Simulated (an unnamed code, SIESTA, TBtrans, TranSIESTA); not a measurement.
# Transport through two Nb(110) faces with their outer planes 3.3 Å apart, part 3 of 4

Which level of theory is enough for the transmission of two Nb(110) faces with their outer planes 3.3 Å apart? The current runs along the third cell vector; the first and last atoms are layers of the leads.

SIESTA 5.4.2, TranSIESTA 5.4.2, TBtrans 5.4.2 and the unnamed code; PBE, numerical atomic orbitals (DZP), PseudoDojo norm-conserving files converted to PSML; other levels are named step by step (the session's first sound run).

So far, transmission at the Fermi level: step 4 (T(E) at 0 V, case PBE, DZP) 0.815; step 5 (unnamed code, PBE, case plane waves) 0.810. Also open channels of the lead: step 4 1.89.

### 6. The junction at zero bias, case energy shift 0.02 Ry

This step: PBE, numerical atomic orbitals (DZP), PseudoDojo norm-conserving files converted to PSML; open system by non-equilibrium Green functions (TranSIESTA 5.4.2).

Changed here: energy shift 0.02 Ry. The energy shift sets how far the orbitals reach: a smaller one gives longer tails, which matter for tunnelling. The electrode was run again at this level first.

Input file DEV.fdf:

```
SystemLabel DEV
NumberOfAtoms 12
NumberOfSpecies 1
%block ChemicalSpeciesLabel
  1 41 Nb
%endblock ChemicalSpeciesLabel
LatticeConstant 1.0 Ang
%block LatticeVectors
  3.320000 0.000000 0.000000
  1.660000 2.347595 0.000000
  0.000000 0.000000 29.123540
%endblock LatticeVectors
AtomicCoordinatesFormat Ang
%block AtomicCoordinatesAndAtomicSpecies
  0.000000 0.000000 1.173797 1
  1.660000 0.000000 3.521392 1
  0.000000 0.000000 5.868986 1
  1.660000 0.000000 8.216581 1
  0.000000 0.000000 10.564175 1
  1.660000 0.000000 12.911770 1
  0.000000 0.000000 16.211770 1
  1.660000 0.000000 18.559364 1
  0.000000 0.000000 20.906959 1
  1.660000 0.000000 23.254553 1
  0.000000 0.000000 25.602148 1
  1.660000 0.000000 27.949742 1
%endblock AtomicCoordinatesAndAtomicSpecies
XC.Functional GGA
XC.Authors PBE
PAO.BasisSize DZP
PAO.EnergyShift 0.02 Ry
PAO.SplitNorm 0.15
Mesh.Cutoff 300 Ry
ElectronicTemperature 300 K
Spin non-polarized
MaxSCFIterations 200
SCF.MustConverge true
SCF.DM.Tolerance 0.002
SCF.H.Tolerance 0.03 eV
TS.SCF.DM.Tolerance 0.0001
TS.SCF.H.Tolerance 2.205e-04 Ry
SCF.Mixer.Method Pulay
SCF.Mixer.Weight 0.05
SCF.Mixer.History 10
WriteMullikenPop 1
%block kgrid.MonkhorstPack
  8 0 0 0.0
  0 10 0 0.0
  0 0 2 0.0
%endblock kgrid.MonkhorstPack
%block TS.Elecs
  Left
  Right
%endblock TS.Elecs
%block TS.Elec.Left
  HS ELEC.TSHS
  DM-init bulk
  chemical-potential Left
  semi-inf-direction -A3
  electrode-position 1
  bulk true
  Eta 0.0001 eV
  Out-of-core true
  tbt.Out-of-core false
%endblock TS.Elec.Left
%block TS.Elec.Right
  HS ELEC.TSHS
  DM-init bulk
  chemical-potential Right
  semi-inf-direction +A3
  electrode-position end -1
  bulk true
  Eta 0.0001 eV
  Out-of-core true
  tbt.Out-of-core false
%endblock TS.Elec.Right
%block TS.ChemPots
  Left
  Right
%endblock TS.ChemPots
%block TS.ChemPot.Left
  mu V/2
  contour.eq
    begin
      C-Left
      T-Left
    end
%endblock TS.ChemPot.Left
%block TS.Contour.C-Left
  part circle
  from -80.0 eV + V/2 to -10 kT + V/2
  points 40
  method g-legendre
%endblock TS.Contour.C-Left
%block TS.Contour.T-Left
  part tail
  from prev to inf
  points 10
  method g-fermi
%endblock TS.Contour.T-Left
%block TS.ChemPot.Right
  mu -V/2
  contour.eq
    begin
      C-Right
      T-Right
    end
%endblock TS.ChemPot.Right
%block TS.Contour.C-Right
  part circle
  from -80.0 eV - V/2 to -10 kT - V/2
  points 40
  method g-legendre
%endblock TS.Contour.C-Right
%block TS.Contour.T-Right
  part tail
  from prev to inf
  points 10
  method g-fermi
%endblock TS.Contour.T-Right
TS.Elecs.Neglect.Principal true
TS.Contours.Eq.Pole 2.5 eV
%block TS.Contours.nEq
  neq
%endblock TS.Contours.nEq
%block TS.Contour.nEq.neq
  part line
  from -|V|/2 - 5 kT to |V|/2 + 5 kT
  delta 0.02 eV
  method mid-rule
%endblock TS.Contour.nEq.neq
Diag.ParallelOverK true
SaveElectrostaticPotential true
DM.UseSaveDM true
SolutionMethod transiesta
TS.Voltage 0 eV
TS.SCF.dQ.Converge false
TS.Contours.nEq.Eta 0.005 eV
```

On the command line:

```console
> OMP_NUM_THREADS=1 mpirun -n 4 siesta DEV.fdf > short.scf0.out
```

The program printed:

```text
[...]
initatomlists: Number of atoms, orbitals, and projectors:     12   228   216
siesta: k-grid: Number of k-points = 93
ts: Voltage                                         =    0.0000 Volts
Attempting to read DM, EDM from TSDE file... Failed...
Attempting to read DM from file... Failed...
InitMesh: MESH = 30 x 30 x 320 = 288000
[...]
iscf     Eharris(eV)        E_KS(eV)     FreeEng(eV)     dDmax    Ef(eV) dHmax(eV)
[...]
ts-scf:   29   -25915.913069   -25915.915955   -25915.915955  0.000191 -4.100076  0.016818
[...]
ts-scf:   31   -25915.909806   -25915.912471   -25915.912471  0.000129 -4.100076  0.007892
ts-q:    50.976    50.984     1.020    50.984     1.020  0.602E-04
ts-scf:   32   -25915.904988   -25915.908814   -25915.908814  0.000075 -4.100076  0.001063
[...]
SCF Convergence by DM+H criterion
max |DM_out - DM_in|         :     0.0000746449
max |H_out - H_in|      (eV) :     0.0010629542
     Q(TS) - Q(dev)          :     0.0000601652
SCF cycle converged after 32 iterations
Total charge                  [Q]  :    156.00006
Excess charge                [dQ]  :  6.01652E-05
siesta:         Total =  -20321.575372
siesta:         Fermi =      -4.100076
Job completed
```

The open region is not held to a fixed charge; it ends 6.0e-5 electron over neutrality, which is small.

### 7. Transmission at zero bias, case energy shift 0.02 Ry

This step: PBE, numerical atomic orbitals (DZP), PseudoDojo norm-conserving files converted to PSML; open system by non-equilibrium Green functions (TBtrans 5.4.2).

Input file TBT.fdf:

```
TS.Voltage 0 eV
%block TBT.k
  16 0 0 0.0
  0 18 0 0.0
  0 0 1 0.0
%endblock TBT.k
%block TBT.Contour.line
  from -1.02 eV to 1.02 eV
  delta 0.04 eV
  method mid-rule
%endblock TBT.Contour.line
TBT.T.Bulk true
TBT.DOS.Gf true
TBT.T.Eig 0
TBT.Elecs.Eta 0.0001 eV
%include DEV.fdf
```

On the command line:

```console
> OMP_NUM_THREADS=1 mpirun -n 4 tbtrans TBT.fdf > short.tbt0.out
```

The program printed:

```text
[set-up: chosen lines alone; mixer, timer, moment and ruler lines and repeats of a warning are left out throughout]
                           *  WELCOME TO TBtrans  *
reinit: Reading from file TBT.fdf
reinit: System Label: DEV
tbt: Number of transport k-points = 146
tbt: Electronic temperature (reference)             =  300.0000 K
tbt: No applied bias
tbt:           >> Electrodes <<
tbt: >> Left
tbt:   Chemical shift                               =    0.000000 eV
tbt:   Electronic temperature                       =  300.000000 K
[...]
tbt:   Chemical shift                               =    0.000000 eV
tbt:   Electronic temperature                       =  300.000000 K
tbt:   Electrode self-energy imaginary Eta          =  0.1000E-03 eV
ts:              >> TBtrans contour <<
 Left principal cell is perfect!
 Right principal cell is perfect!
Region (4): [A]-device
  [ 5 -- 8 ]
  [ 1 -- 4 ]
  [ 5 -- 6 ]
  [ 9 -- 12 ]
  [ 7 -- 8 ]
Region (3): [TRI] device region
tbt: Estimated file size of DEV.TBT.nc: 6.570 MB
[...]
Currents (ensure entire Fermi function window):
Left -> Right, V [V] / I [A]:  0.00000     V /  0.00000     A
Left -> Right, V [V] / P [W]:  0.00000     V /  0.00000     W
```

One spin. The transmission by energy, zero at the Fermi level:

| energy (eV) | transmission |
| --- | --- |
| -1.000 | 0.489 |
| -0.920 | 0.469 |
| -0.880 | 0.460 |
| -0.800 | 0.461 |
| -0.720 | 0.461 |
| -0.640 | 0.474 |
| -0.600 | 0.512 |
| -0.520 | 0.503 |
| -0.440 | 0.580 |
| -0.360 | 0.611 |
| -0.320 | 0.698 |
| -0.240 | 0.816 |
| -0.160 | 0.867 |
| -0.120 | 0.860 |
| -0.040 | 0.828 |
| 0.000 | 0.819 |
| 0.040 | 0.798 |
| 0.120 | 0.766 |
| 0.160 | 0.759 |
| 0.240 | 0.737 |
| 0.320 | 0.713 |
| 0.360 | 0.694 |
| 0.440 | 0.610 |
| 0.520 | 0.568 |
| 0.600 | 0.533 |
| 0.640 | 0.493 |
| 0.720 | 0.464 |
| 0.800 | 0.454 |
| 0.880 | 0.442 |
| 0.920 | 0.450 |
| 1.000 | 0.443 |

The conductance is 0.816 G0, within 0.5 % of that of the case PBE, DZP. Per area that is a resistance of 0.00123 Ω µm², or 0.708 fΩ m² once the contact resistance of the lead's 1.914 channels (thermal mean) is taken off.

### 8. The junction at zero bias, case basis TZP

This step: PBE, numerical atomic orbitals (TZP), PseudoDojo norm-conserving files converted to PSML; open system by non-equilibrium Green functions (TranSIESTA 5.4.2).

Changed here: basis TZP. A smaller basis is cheaper as a rule and a larger one more complete; the conductance shows what that is worth. The electrode was run again at this level first.

Edit DEV.fdf of step 6 so:

```diff
@@ -29,4 +29,4 @@
 XC.Authors PBE
-PAO.BasisSize DZP
-PAO.EnergyShift 0.02 Ry
+PAO.BasisSize TZP
+PAO.EnergyShift 0.01 Ry
 PAO.SplitNorm 0.15
```

On the command line:

```console
> OMP_NUM_THREADS=1 mpirun -n 4 siesta DEV.fdf > tzp.scf0.out
```

The program printed:

```text
[...]
initatomlists: Number of atoms, orbitals, and projectors:     12   300   216
siesta: k-grid: Number of k-points = 93
ts: Voltage                                         =    0.0000 Volts
Attempting to read DM, EDM from TSDE file... Failed...
Attempting to read DM from file... Failed...
InitMesh: MESH = 30 x 30 x 320 = 288000
[...]
iscf     Eharris(eV)        E_KS(eV)     FreeEng(eV)     dDmax    Ef(eV) dHmax(eV)
[...]
ts-scf:   25   -25928.601123   -25928.592751   -25928.592751  0.000133 -5.264788  0.006826
[...]
ts-scf:   27   -25928.573575   -25928.582805   -25928.582805  0.000046 -5.264788  0.007681
ts-q:    51.080    51.118     0.901    51.118     0.901  0.300E-04
ts-scf:   28   -25928.588731   -25928.585592   -25928.585592  0.000034 -5.264788  0.001993
[...]
SCF Convergence by DM+H criterion
max |DM_out - DM_in|         :     0.0000339555
max |H_out - H_in|      (eV) :     0.0019932651
     Q(TS) - Q(dev)          :     0.0000300098
SCF cycle converged after 28 iterations
Total charge                  [Q]  :    156.00003
Excess charge                [dQ]  :  3.00098E-05
siesta:         Total =  -20329.691995
siesta:         Fermi =      -5.264788
Job completed
```

The open region is not held to a fixed charge; it ends 3.0e-5 electron over neutrality, which is small.

### 9. T(E) at 0 V, case basis TZP

This step: PBE, numerical atomic orbitals (TZP), PseudoDojo norm-conserving files converted to PSML; open system by non-equilibrium Green functions (TBtrans 5.4.2).

TBT.fdf is that of step 7.

On the command line:

```console
> OMP_NUM_THREADS=1 mpirun -n 4 tbtrans TBT.fdf > tzp.tbt0.out
```

The program printed:

```text
[set-up: chosen lines alone; mixer, timer, moment and ruler lines and repeats of a warning are left out throughout]
                           *  WELCOME TO TBtrans  *
reinit: Reading from file TBT.fdf
reinit: System Label: DEV
tbt: Number of transport k-points = 146
tbt: Electronic temperature (reference)             =  300.0000 K
tbt: No applied bias
tbt:           >> Electrodes <<
tbt: >> Left
tbt:   Chemical shift                               =    0.000000 eV
tbt:   Electronic temperature                       =  300.000000 K
[...]
tbt:   Chemical shift                               =    0.000000 eV
tbt:   Electronic temperature                       =  300.000000 K
tbt:   Electrode self-energy imaginary Eta          =  0.1000E-03 eV
ts:              >> TBtrans contour <<
 Left principal cell is perfect!
 Right principal cell is perfect!
Region (4): [A]-device
  [ 5 -- 8 ]
  [ 1 -- 4 ]
  [ 5 -- 7 ]
  [ 9 -- 12 ]
  [ 6 -- 8 ]
Region (3): [TRI] device region
tbt: Estimated file size of DEV.TBT.nc: 8.617 MB
[...]
Currents (ensure entire Fermi function window):
Left -> Right, V [V] / I [A]:  0.00000     V /  0.00000     A
Left -> Right, V [V] / P [W]:  0.00000     V /  0.00000     W
```

One spin. Transmission against energy, zero at the Fermi level:

| energy (eV) | transmission |
| --- | --- |
| -1.000 | 0.481 |
| -0.920 | 0.478 |
| -0.880 | 0.466 |
| -0.800 | 0.461 |
| -0.720 | 0.467 |
| -0.640 | 0.478 |
| -0.600 | 0.511 |
| -0.520 | 0.513 |
| -0.440 | 0.588 |
| -0.360 | 0.620 |
| -0.320 | 0.691 |
| -0.240 | 0.818 |
| -0.160 | 0.875 |
| -0.120 | 0.864 |
| -0.040 | 0.833 |
| 0.000 | 0.813 |
| 0.040 | 0.794 |
| 0.120 | 0.775 |
| 0.160 | 0.766 |
| 0.240 | 0.743 |
| 0.320 | 0.719 |
| 0.360 | 0.705 |
| 0.440 | 0.626 |
| 0.520 | 0.569 |
| 0.600 | 0.545 |
| 0.640 | 0.507 |
| 0.720 | 0.471 |
| 0.800 | 0.461 |
| 0.880 | 0.447 |
| 0.920 | 0.452 |
| 1.000 | 0.447 |

The conductance is 0.815 G0, within 0.5 % of that of the case PBE, DZP. Per area that is a resistance of 0.00123 Ω µm², or 0.702 fΩ m² once the contact resistance of the lead's 1.888 channels (thermal mean) is taken off.

### 10. Self-consistent junction, 0 V, case basis SZ

This step: PBE, numerical atomic orbitals (SZ), PseudoDojo norm-conserving files converted to PSML; open system by non-equilibrium Green functions (TranSIESTA 5.4.2).

Changed here: basis SZ. A smaller basis is cheaper as a rule and a larger one more complete; the conductance shows what that is worth. The electrode was run again at this level first.

Edit DEV.fdf of step 8 so:

```diff
@@ -29,3 +29,3 @@
 XC.Authors PBE
-PAO.BasisSize TZP
+PAO.BasisSize SZ
 PAO.EnergyShift 0.01 Ry
```

On the command line:

```console
> OMP_NUM_THREADS=1 mpirun -n 4 siesta DEV.fdf > sz.scf0.out
```

The program printed:

```text
[...]
initatomlists: Number of atoms, orbitals, and projectors:     12   120   216
siesta: k-grid: Number of k-points = 93
ts: Voltage                                         =    0.0000 Volts
Attempting to read DM, EDM from TSDE file... Failed...
Attempting to read DM from file... Failed...
InitMesh: MESH = 30 x 30 x 320 = 288000
[...]
iscf     Eharris(eV)        E_KS(eV)     FreeEng(eV)     dDmax    Ef(eV) dHmax(eV)
[...]
ts-scf:    8   -26007.437165   -26007.455575   -26007.455575  0.000406 -4.290337  0.079510
[...]
mix: Pulay -- inversion failed, > SVD [rank/size] 5 / 9
ts-q:    51.546    51.529     0.461    51.529     0.461 -0.337E-02
ts-scf:   11   -26007.461604   -26007.461448   -26007.461448  0.000028 -4.290337  0.001293
[...]
SCF Convergence by DM+H criterion
max |DM_out - DM_in|         :     0.0000278582
max |H_out - H_in|      (eV) :     0.0012926505
     Q(TS) - Q(dev)          :    -0.0033664657
SCF cycle converged after 11 iterations
Total charge                  [Q]  :    155.99663
Excess charge                [dQ]  : -3.36647E-03
siesta:         Total =  -20317.880466
siesta:         Fermi =      -4.290337
Job completed
```

The open region is not held to a fixed charge; it ends 0.0034 electron under neutrality, which is small.

### 11. Transmission at zero bias, case basis SZ

This step: PBE, numerical atomic orbitals (SZ), PseudoDojo norm-conserving files converted to PSML; open system by non-equilibrium Green functions (TBtrans 5.4.2).

TBT.fdf is that of step 9.

On the command line:

```console
> OMP_NUM_THREADS=1 mpirun -n 4 tbtrans TBT.fdf > sz.tbt0.out
```

The program printed:

```text
[set-up: chosen lines alone; mixer, timer, moment and ruler lines and repeats of a warning are left out throughout]
                           *  WELCOME TO TBtrans  *
reinit: Reading from file TBT.fdf
reinit: System Label: DEV
tbt: Number of transport k-points = 146
tbt: Electronic temperature (reference)             =  300.0000 K
tbt: No applied bias
tbt:           >> Electrodes <<
tbt: >> Left
tbt:   Chemical shift                               =    0.000000 eV
tbt:   Electronic temperature                       =  300.000000 K
[...]
tbt:   Chemical shift                               =    0.000000 eV
tbt:   Electronic temperature                       =  300.000000 K
tbt:   Electrode self-energy imaginary Eta          =  0.1000E-03 eV
ts:              >> TBtrans contour <<
 Left principal cell is perfect!
 Right principal cell is perfect!
Region (4): [A]-device
  [ 5 -- 8 ]
  [ 1 -- 4 ]
  [ 5 -- 7 ]
  [ 9 -- 12 ]
  [ 6 -- 8 ]
Region (3): [TRI] device region
tbt: Estimated file size of DEV.TBT.nc: 3.503 MB
[...]
Currents (ensure entire Fermi function window):
Left -> Right, V [V] / I [A]:  0.00000     V /  0.00000     A
Left -> Right, V [V] / P [W]:  0.00000     V /  0.00000     W
```

One spin. Transmission against energy, zero at the Fermi level:

energy (eV), transmission and a bar from the least value:
```
   -1.000      0.529 ##
   -0.920      0.502 
   -0.800      0.532 ##
   -0.720      0.541 ###
   -0.600      0.571 #####
   -0.520      0.664 ###########
   -0.440      0.769 #################
   -0.320      0.872 ########################
   -0.240      0.931 ############################
   -0.160      0.961 ##############################
   -0.040      0.893 ##########################
    0.000      0.871 ########################
    0.040      0.864 ########################
    0.160      0.823 #####################
    0.240      0.785 ###################
    0.320      0.798 ###################
    0.440      0.822 #####################
    0.520      0.808 ####################
    0.600      0.808 ####################
    0.720      0.795 ###################
    0.800      0.778 ##################
    0.920      0.743 ################
    1.000      0.738 ###############
```

The conductance is 0.878 G0, 7.7 % over that of the case PBE, DZP. By hand: Mott's formula S = −(π²k²T/3e) d ln T/dE has the factor 7.33 µV/K × eV at 300 K; T(−0.05 eV) = 0.9000 and T(+0.05 eV) = 0.8628 give a slope of -0.423 per eV and S ≈ 3.10 µV/K, against 3.17 from the full integral. Per area that is a resistance of 0.00115 Ω µm², or 0.605 fΩ m² once the contact resistance of the lead's 1.860 channels (thermal mean) is taken off.

### 12. Self-consistent junction, 0 V, case two zetas on s and p semicore shells

This step: PBE, numerical atomic orbitals (DZP), PseudoDojo norm-conserving files converted to PSML; open system by non-equilibrium Green functions (TranSIESTA 5.4.2).

Changed here: two zetas on s and p semicore shells. A second zeta on the semicore shells lowers the energy and can shift d bands. The electrode was run again at this level first.

Edit DEV.fdf of step 10 so:

```diff
@@ -29,3 +29,3 @@
 XC.Authors PBE
-PAO.BasisSize SZ
+PAO.BasisSize DZP
 PAO.EnergyShift 0.01 Ry
@@ -45,2 +45,13 @@
 WriteMullikenPop 1
+%block PAO.Basis
+Nb 4
+  n=4 0 2
+    0.0 0.0
+  n=5 0 2 P 1
+    0.0 0.0
+  n=4 1 2
+    0.0 0.0
+  n=4 2 2
+    0.0 0.0
+%endblock PAO.Basis
 %block kgrid.MonkhorstPack
```

On the command line:

```console
> OMP_NUM_THREADS=1 mpirun -n 4 siesta DEV.fdf > semicore.scf0.out
```

The program printed:

```text
[...]
initatomlists: Number of atoms, orbitals, and projectors:     12   276   216
siesta: k-grid: Number of k-points = 93
ts: Voltage                                         =    0.0000 Volts
Attempting to read DM, EDM from TSDE file... Failed...
Attempting to read DM from file... Failed...
InitMesh: MESH = 30 x 30 x 320 = 288000
[...]
iscf     Eharris(eV)        E_KS(eV)     FreeEng(eV)     dDmax    Ef(eV) dHmax(eV)
[...]
ts-scf:   25   -25963.668603   -25963.700023   -25963.700023  0.000219 -5.192703  0.069432
[...]
ts-scf:   27   -25963.723145   -25963.726959   -25963.726959  0.000068 -5.192703  0.005255
ts-q:    51.118    51.118     0.882    51.118     0.882  0.279E-03
ts-scf:   28   -25963.726864   -25963.726835   -25963.726835  0.000049 -5.192703  0.002216
[...]
SCF Convergence by DM+H criterion
max |DM_out - DM_in|         :     0.0000490700
max |H_out - H_in|      (eV) :     0.0022157477
     Q(TS) - Q(dev)          :     0.0002786898
SCF cycle converged after 28 iterations
Total charge                  [Q]  :    156.00028
Excess charge                [dQ]  :  2.78690E-04
siesta:         Total =  -20331.455460
siesta:         Fermi =      -5.192703
Job completed
```

The open region is not held to a fixed charge; it ends 2.8e-4 electron over neutrality, which is small. The largest force on an atom between the electrode layers and over 3 Å from them is 1.0 eV/Å, so this geometry lies well off its minimum at this level.

(Part 3 of 4 ends here.)

[Logs are printed without paths, hosts, clocks, repeated set-up lines and the standing remarks that a program may print on its own settings, such as how far it seeks lower states.]

[Hosts, paths, dates, database ids (printed as entryN), source tags and the programs' standing remarks are cut or masked in the printed files.]

[The hand estimate by Mott's formula is printed only where it lies within 25 % of the full integral.]
